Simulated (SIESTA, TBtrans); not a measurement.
**Transport through 21 atomic layers of AlP(001), P-terminated, between Pt(100) leads (relaxed at zero bias, lead layers held)**

Aim: how much does the transmission of 21 atomic layers of AlP(001), P-terminated, between Pt(100) leads (relaxed at zero bias, lead layers held) hang on the level of theory, and what does each level cost? The current runs along the third cell vector; the first and last atoms are layers of the leads.

Program: SIESTA 5.4.2 and TBtrans 5.4.2. Level of theory: PBE, numerical atomic orbitals (DZP), PseudoDojo norm-conserving files converted to PSML; other levels are named step by step, in the first sound run; inputs show where later runs differ. Results are calculated unless marked as measured.

### 1. Set-up

The cell holds 47 atoms: 26 Pt, 11 P and 10 Al. Cell: a = 3.970 Å, b = 3.970 Å, c = 53.972 Å, α = 90.0°, β = 90.0°, γ = 90.0°. Regions: left electrode layer, 8 atoms (8 Pt); scattering region, 31 atoms (10 Pt, 11 P and 10 Al); right electrode layer, 8 atoms (8 Pt). The structure's axis is c.

### 2. Relaxing the channel

The cell was put together by a script, and a conductance hangs on how the channel binds, so the channel relaxes first, in a cell of fixed length. The input lists the atoms that are held; the electrode layers are among them, since they must match the electrode run.

RELAX.fdf reads:

```
SystemLabel RELAX
NumberOfAtoms 47
NumberOfSpecies 3
%block ChemicalSpeciesLabel
  1 78 Pt
  2 15 P
  3 13 Al
%endblock ChemicalSpeciesLabel
LatticeConstant 1.0 Ang
%block LatticeVectors
  3.970000 0.000000 0.000000
  0.000000 3.970000 0.000000
  0.000000 0.000000 53.972452
%endblock LatticeVectors
AtomicCoordinatesFormat Ang
%block AtomicCoordinatesAndAtomicSpecies
  0.000000 0.000000 0.992500 1
  1.985000 1.985000 0.992500 1
  1.985000 0.000000 2.977500 1
  0.000000 1.985000 2.977500 1
  0.000000 0.000000 4.962500 1
  1.985000 1.985000 4.962500 1
  1.985000 0.000000 6.947500 1
  0.000000 1.985000 6.947500 1
  0.000000 0.000000 8.932500 1
  1.985000 1.985000 8.932500 1
  1.985000 0.000000 10.917500 1
  0.000000 1.985000 10.917500 1
  0.000000 0.000000 12.453688 2
  1.985000 0.000000 13.807692 3
  1.985000 1.985000 15.161696 2
  0.000000 1.985000 16.515700 3
  0.000000 0.000000 17.869703 2
  1.985000 0.000000 19.223707 3
  1.985000 1.985000 20.577711 2
  0.000000 1.985000 21.931715 3
  0.000000 0.000000 23.285718 2
  1.985000 0.000000 24.639722 3
  1.985000 1.985000 25.993726 2
  0.000000 1.985000 27.347730 3
  0.000000 0.000000 28.701733 2
  1.985000 0.000000 30.055737 3
  1.985000 1.985000 31.409741 2
  0.000000 1.985000 32.763744 3
  0.000000 0.000000 34.117748 2
  1.985000 0.000000 35.471752 3
  1.985000 1.985000 36.825756 2
  0.000000 1.985000 38.179759 3
  0.000000 0.000000 39.533763 2
  1.985000 0.000000 41.069952 1
  0.000000 1.985000 41.069952 1
  0.000000 0.000000 43.054952 1
  1.985000 1.985000 43.054952 1
  1.985000 0.000000 45.039952 1
  0.000000 1.985000 45.039952 1
  0.000000 0.000000 47.024952 1
  1.985000 1.985000 47.024952 1
  1.985000 0.000000 49.009952 1
  0.000000 1.985000 49.009952 1
  0.000000 0.000000 50.994952 1
  1.985000 1.985000 50.994952 1
  1.985000 0.000000 52.979952 1
  0.000000 1.985000 52.979952 1
%endblock AtomicCoordinatesAndAtomicSpecies
XC.Functional GGA
XC.Authors PBE
PAO.BasisSize DZP
PAO.EnergyShift 0.01 Ry
PAO.SplitNorm 0.15
Mesh.Cutoff 200 Ry
ElectronicTemperature 1200 K
Spin non-polarized
MaxSCFIterations 100
SCF.MustConverge false
SCF.DM.Tolerance 0.001
SCF.H.Tolerance 0.01 eV
SCF.Mixer.Method Pulay
SCF.Mixer.Weight 0.1
SCF.Mixer.History 8
WriteMullikenPop 1
%block kgrid.MonkhorstPack
  3 0 0 0.0
  0 3 0 0.0
  0 0 1 0.0
%endblock kgrid.MonkhorstPack
MD.TypeOfRun Broyden
MD.Steps 14
MD.MaxForceTol 0.1 eV/Ang
MD.MaxDispl 0.15 Ang
Geometry.Must.Converge false
WriteForces true
WriteMDXmol true
%block Geometry.Constraints
  atom [1 -- 8]
  atom [40 -- 47]
%endblock Geometry.Constraints
```

Launch:

```bash
$ OMP_NUM_THREADS=1 mpirun -n 4 siesta RELAX.fdf > relax.out
```

The log of the run:

```text
[set-up: chosen lines alone; mixer, timer, moment and ruler lines and repeats of a warning are left out throughout]
                           *  WELCOME TO SIESTA  *
reinit: Reading from file RELAX.fdf
reinit: System Label: RELAX
Semicore shell(s) with  8 electrons included in the valence for Pt
%block PAO.Basis                 # Define Basis set
# WARNING: This information might be incomplete!
Pt                    5                    # Species label, number of l-shells
 n=5   0   1                         # n, l, Nzeta
   2.496
   1.000
 n=6   0   2                         # n, l, Nzeta
   6.393      4.658
   1.000      1.000
 n=5   1   1                         # n, l, Nzeta
   2.949
   1.000
 n=6   1   1                         # n, l, Nzeta
   6.393
   1.000
 n=5   2   2                         # n, l, Nzeta
   4.859      3.270
   1.000      1.000
P                     2                    # Species label, number of l-shells
 n=3   0   2                         # n, l, Nzeta
   4.859      3.414
   1.000      1.000
 n=3   1   2 P   1                   # n, l, Nzeta, Polarization, NzetaPol
   6.081      4.321
   1.000      1.000
Al                    2                    # Species label, number of l-shells
 n=3   0   2                         # n, l, Nzeta
   6.130      4.449
   1.000      1.000
 n=3   1   2 P   1                   # n, l, Nzeta, Polarization, NzetaPol
   7.969      5.883
   1.000      1.000
%endblock PAO.Basis
siesta: System type = bulk
initatomlists: Number of atoms, orbitals, and projectors:     47   767  1210
redata: Spin configuration                          = none
redata: Mesh Cutoff                                 =   200.0000 Ry
redata: Max. number of SCF Iter                     =      100
Total number of electrons:   553.000000
siesta: k-grid: Number of k-points = 5
  [ 1 -- 8 ]
  [ 40 -- 47 ]
                        Begin Broyden opt. move =      0
Attempting to read DM from file... Failed...
InitMesh: MESH = 36 x 36 x 480 = 622080
InitMesh: Mesh cutoff (required, used) =   200.000   218.595 Ry
[...]
iscf     Eharris(eV)        E_KS(eV)     FreeEng(eV)     dDmax    Ef(eV) dHmax(eV)
   scf:    1   -22055.600643   -70752.432233   -70754.107272  1.063844 -0.506983**********
   scf:    2  2077434.962587   558344.767154   558344.434513 95.950491-74.279718**********
   scf:    3   337879.650803    41056.669458    41056.152512 97.694509 -9.258895**********
   scf:    4   239146.451300    60407.700123    60407.388142 45.108439 -5.474060**********
   scf:    5   -88942.774660   -22101.977565   -22102.393388 17.783252 -2.837396**********
   scf:    6    75862.242523    24038.716913    24038.248443  4.631719 -4.390863**********
   scf:    7    32208.659053    28082.636599    28082.127534  0.892956 -4.655000**********
   scf:    8   705332.315921    76644.362638    76643.084023  7.238247 -0.600910**********
   scf:    9   142734.962713   108895.629362   108894.303986  1.605809 -0.198564**********
   scf:   10   409397.210682   248570.705739   248568.933677  3.956599  0.659891**********
   scf:   11    79891.506722   -81474.369695   -81475.023767  7.639188 -3.203993951.057990
   scf:   12    66929.892679   -20044.789657   -20045.185583  2.519655 -3.811000**********
[... 139 or more further cycles, with the geometry moves between them ...]
   scf:    9   -95077.311219   -95077.308564   -95078.677836  0.004663 -3.082235  3.025830
   scf:   10   -95077.271405   -95077.388151   -95078.758490  0.005769 -3.077123  1.451224
   scf:   11   -95072.419805   -95075.865984   -95077.234718  0.014431 -3.064776 10.174717
   scf:   12   -95076.992770   -95077.402897   -95078.774743  0.013704 -3.060146  1.287184
   scf:   13   -95077.426164   -95077.425796   -95078.797480  0.001828 -3.060158  0.060917
   scf:   14   -95077.425817   -95077.425904   -95078.797560  0.000502 -3.059740  0.054688
   scf:   15   -95077.425978   -95077.425964   -95078.797580  0.000104 -3.059761  0.031575
   scf:   16   -95077.425873   -95077.425927   -95078.797598  0.000164 -3.059548  0.013237
   scf:   17   -95077.425942   -95077.425937   -95078.797600  0.000038 -3.059544  0.016263
   scf:   18   -95077.425900   -95077.425919   -95078.797601  0.000050 -3.059437  0.013337
   scf:   19   -95077.425943   -95077.425933   -95078.797599  0.000025 -3.059455  0.019780
   scf:   20   -95077.425905   -95077.425920   -95078.797605  0.000049 -3.059380  0.007440
SCF Convergence by DM+H criterion
max |DM_out - DM_in|         :     0.0000493901
max |H_out - H_in|      (eV) :     0.0074398519
SCF cycle converged after 20 iterations
[...]
siesta: E_KS(eV) =           -95077.4259
[...]
Max    0.082885    constrained
[...]
outcoor: Relaxed atomic coordinates (Ang):
[...]
siesta: Final energy (eV):
siesta:  Band Struct. =  -16420.706006
siesta:       Kinetic =   27317.049615
siesta:       Hartree = 1091769.929335
siesta:         Edftu =       0.000000
siesta:       Eso     =       0.000000
siesta:    Ext. field =       0.000000
siesta:         Exch. =  -16587.764232
siesta:         Corr. =   -1124.005081
siesta:     Bulk bias =       0.000000
siesta:   Exch.-corr. =  -17711.769312
siesta:  Ion-electron =-2214270.763451
siesta:       Ion-ion = 1017818.127893
siesta:       Ekinion =       0.000000
siesta: D3 dispersion =       0.000000
siesta:         Total =  -95077.425920
siesta:         Fermi =      -3.059380
[...]
WARNING: BASIS_ENTHALPY and BASIS_HARRIS_ENTHALPY files are deprecated. They will be removed in future releases.
[...]
Job completed
Job completed
```

The job ended after 13 min (4 MPI ranks of Arm Neoverse V1, shared host; peak memory 1.2 GiB).

Step by step:

| step | energy less that of the first step (eV) |
| --- | --- |
| 1 | 0.0000 |
| 2 | -0.1476 |
| 3 | -0.2768 |
| 4 | -0.3014 |
| 5 | -0.3096 |

The atoms that moved most (Å):

| atom | dx | dy | dz | length |
| --- | --- | --- | --- | --- |
| Pt12 | 0.000 | 0.000 | 0.132 | 0.132 |
| Pt34 | 0.000 | 0.000 | -0.127 | 0.127 |
| P33 | 0.000 | 0.000 | 0.056 | 0.056 |
| P13 | 0.000 | 0.000 | -0.053 | 0.053 |
| Pt9 | 0.000 | 0.000 | 0.044 | 0.044 |
| Pt11 | 0.000 | 0.000 | 0.040 | 0.040 |
| Pt35 | 0.000 | 0.000 | -0.039 | 0.039 |
| Pt36 | 0.000 | 0.000 | -0.037 | 0.037 |

Numbers from this step:

```
free energy                            : -95078.7976 eV
Fermi energy                           : -3.059 eV
orbitals                               : 767
largest force component on a free atom : 0.08289 eV/Å
geometry steps                         : 6
```

The path lists 5 of the run's 6 geometries; the energy of the last one is missing from the table. From the first geometry to the last the energy changes by -0.315 eV.

### 3. Bulk run of the lead

This step: PBE, numerical atomic orbitals (DZP), PseudoDojo norm-conserving files converted to PSML; periodic bulk run (SIESTA 5.4.2).

System of this step: principal layer of the lead. The cell holds 8 atoms: 8 Pt. Its edges and angles: a = 3.970 Å, b = 3.970 Å, c = 7.940 Å, α = 90.0°, β = 90.0°, γ = 90.0°. The structure's axis is c.

First the electrode alone: a periodic run of one principal layer, saved for the self-energies. Its Fermi level is the reference for all that follows.

ELEC.fdf reads:

```
SystemLabel ELEC
NumberOfAtoms 8
NumberOfSpecies 3
%block ChemicalSpeciesLabel
  1 78 Pt
  2 15 P
  3 13 Al
%endblock ChemicalSpeciesLabel
LatticeConstant 1.0 Ang
%block LatticeVectors
  3.970000 0.000000 0.000000
  0.000000 3.970000 0.000000
  0.000000 0.000000 7.940000
%endblock LatticeVectors
AtomicCoordinatesFormat Ang
%block AtomicCoordinatesAndAtomicSpecies
  0.000000 0.000000 0.992500 1
  1.985000 1.985000 0.992500 1
  1.985000 0.000000 2.977500 1
  0.000000 1.985000 2.977500 1
  0.000000 0.000000 4.962500 1
  1.985000 1.985000 4.962500 1
  1.985000 0.000000 6.947500 1
  0.000000 1.985000 6.947500 1
%endblock AtomicCoordinatesAndAtomicSpecies
XC.Functional GGA
XC.Authors PBE
PAO.BasisSize DZP
PAO.EnergyShift 0.01 Ry
PAO.SplitNorm 0.15
Mesh.Cutoff 300 Ry
ElectronicTemperature 300 K
Spin non-polarized
MaxSCFIterations 200
SCF.MustConverge true
SCF.DM.Tolerance 0.0001
SCF.H.Tolerance 0.001 eV
SCF.Mixer.Method Pulay
SCF.Mixer.Weight 0.05
SCF.Mixer.History 10
WriteMullikenPop 1
%block kgrid.MonkhorstPack
  6 0 0 0.0
  0 6 0 0.0
  0 0 12 0.0
%endblock kgrid.MonkhorstPack
Diag.ParallelOverK true
TS.HS.Save true
TS.DE.Save true
```

Launch:

```bash
$ OMP_NUM_THREADS=1 mpirun -n 4 siesta ELEC.fdf > periodic.lead.out
```

The log of the run:

```text
[set-up: chosen lines alone; mixer, timer, moment and ruler lines and repeats of a warning are left out throughout]
                           *  WELCOME TO SIESTA  *
reinit: Reading from file ELEC.fdf
reinit: System Label: ELEC
Semicore shell(s) with  8 electrons included in the valence for Pt
%block PAO.Basis                 # Define Basis set
# WARNING: This information might be incomplete!
Pt                    5                    # Species label, number of l-shells
 n=5   0   1                         # n, l, Nzeta
   2.496
   1.000
 n=6   0   2                         # n, l, Nzeta
   6.393      4.658
   1.000      1.000
 n=5   1   1                         # n, l, Nzeta
   2.949
   1.000
 n=6   1   1                         # n, l, Nzeta
   6.393
   1.000
 n=5   2   2                         # n, l, Nzeta
   4.859      3.270
   1.000      1.000
P                     2                    # Species label, number of l-shells
 n=3   0   2                         # n, l, Nzeta
   4.859      3.414
   1.000      1.000
 n=3   1   2 P   1                   # n, l, Nzeta, Polarization, NzetaPol
   6.081      4.321
   1.000      1.000
Al                    2                    # Species label, number of l-shells
 n=3   0   2                         # n, l, Nzeta
   6.130      4.449
   1.000      1.000
 n=3   1   2 P   1                   # n, l, Nzeta, Polarization, NzetaPol
   7.969      5.883
   1.000      1.000
%endblock PAO.Basis
siesta: System type = bulk
initatomlists: Number of atoms, orbitals, and projectors:      8   152   256
redata: Spin configuration                          = none
redata: Mesh Cutoff                                 =   300.0000 Ry
redata: Max. number of SCF Iter                     =      200
Total number of electrons:   144.000000
siesta: k-grid: Number of k-points = 240
Attempting to read DM from file... Failed...
InitMesh: MESH = 48 x 48 x 90 = 207360
InitMesh: Mesh cutoff (required, used) =   300.000   355.096 Ry
[...]
iscf     Eharris(eV)        E_KS(eV)     FreeEng(eV)     dDmax    Ef(eV) dHmax(eV)
   scf:    1   -28371.001536   -28402.037321   -28402.083180  1.027313  0.496707  9.483037
   scf:    2   -28408.960358   -28405.549896   -28405.597228  0.077812  0.240140  8.502140
   scf:    3   -28426.198487   -28419.795883   -28419.850000  0.588961 -2.025428  0.091229
   scf:    4   -28419.802700   -28419.802362   -28419.856466  0.012994 -1.971259  0.135928
   scf:    5   -28419.803945   -28419.803296   -28419.858202  0.009676 -2.037787  0.019778
   scf:    6   -28419.803187   -28419.803258   -28419.858226  0.001576 -2.046958  0.004185
   scf:    7   -28419.803324   -28419.803306   -28419.858224  0.001107 -2.043337  0.010345
   scf:    8   -28419.803269   -28419.803292   -28419.858241  0.000764 -2.047949  0.000597
mix: Pulay -- inversion failed, > SVD [rank/size] 4 / 7
   scf:    9   -28419.803305   -28419.803298   -28419.858241  0.000075 -2.047397  0.000262
SCF Convergence by DM+H criterion
max |DM_out - DM_in|         :     0.0000754900
max |H_out - H_in|      (eV) :     0.0002615451
SCF cycle converged after 9 iterations
[...]
siesta: E_KS(eV) =           -28419.8033
[...]
Max    0.005217    constrained
[...]
siesta: Final energy (eV):
siesta:  Band Struct. =   -4671.353863
siesta:       Kinetic =    8101.949415
siesta:       Hartree =    4255.772757
siesta:         Edftu =       0.000000
siesta:       Eso     =       0.000000
siesta:    Ext. field =       0.000000
siesta:         Exch. =   -4856.081714
siesta:         Corr. =    -313.937265
siesta:     Bulk bias =       0.000000
siesta:   Exch.-corr. =   -5170.018979
siesta:  Ion-electron =  -17578.792911
siesta:       Ion-ion =  -18028.713579
siesta:       Ekinion =       0.000000
siesta: D3 dispersion =       0.000000
siesta:         Total =  -28419.803298
siesta:         Fermi =      -2.047397
[...]
WARNING: BASIS_ENTHALPY and BASIS_HARRIS_ENTHALPY files are deprecated. They will be removed in future releases.
[...]
Mulliken Atomic Populations:
Atom #   charge [q] valence [e]  Species
     1     0.000000   18.000000  Pt
     2     0.000000   18.000000  Pt
     3     0.000000   18.000000  Pt
     4     0.000000   18.000000  Pt
     5    -0.000000   18.000000  Pt
     6    -0.000000   18.000000  Pt
     7    -0.000000   18.000000  Pt
     8    -0.000000   18.000000  Pt
--------------------
 Total    -0.000000
[...]
Job completed
Job completed
```

The job ended after 19 s (4 MPI ranks; peak memory 0.82 GiB).

This step gave:

- free energy: -28419.8582 eV
- Fermi energy: -2.047 eV
- orbitals: 152
- largest coupling past the next principal layer: 0 eV

SIESTA lists orbital radii in bohr. The longest on the lead's atoms, 6.39 bohr, is 3.38 Å, so two such orbitals overlap up to 6.77 Å; the nearest atoms of layers two apart are 10.12 Å apart. The projectors of the pseudopotentials let the Hamiltonian reach a little farther than the overlap.

The open system couples each principal layer to its neighbours alone. The stored Hamiltonian has no element past the next layer.

(Continued in part 2 of 4.)

[Logs are printed without paths, hosts, clocks, repeated set-up lines and the standing remarks that a program may print on its own settings, such as how far it seeks lower states.]

[Hosts, paths, dates, database ids (printed as entryN), source tags and the programs' standing remarks are cut or masked in the printed files.]

[The hand estimate by Mott's formula is printed only where it lies within 25 % of the full integral.]
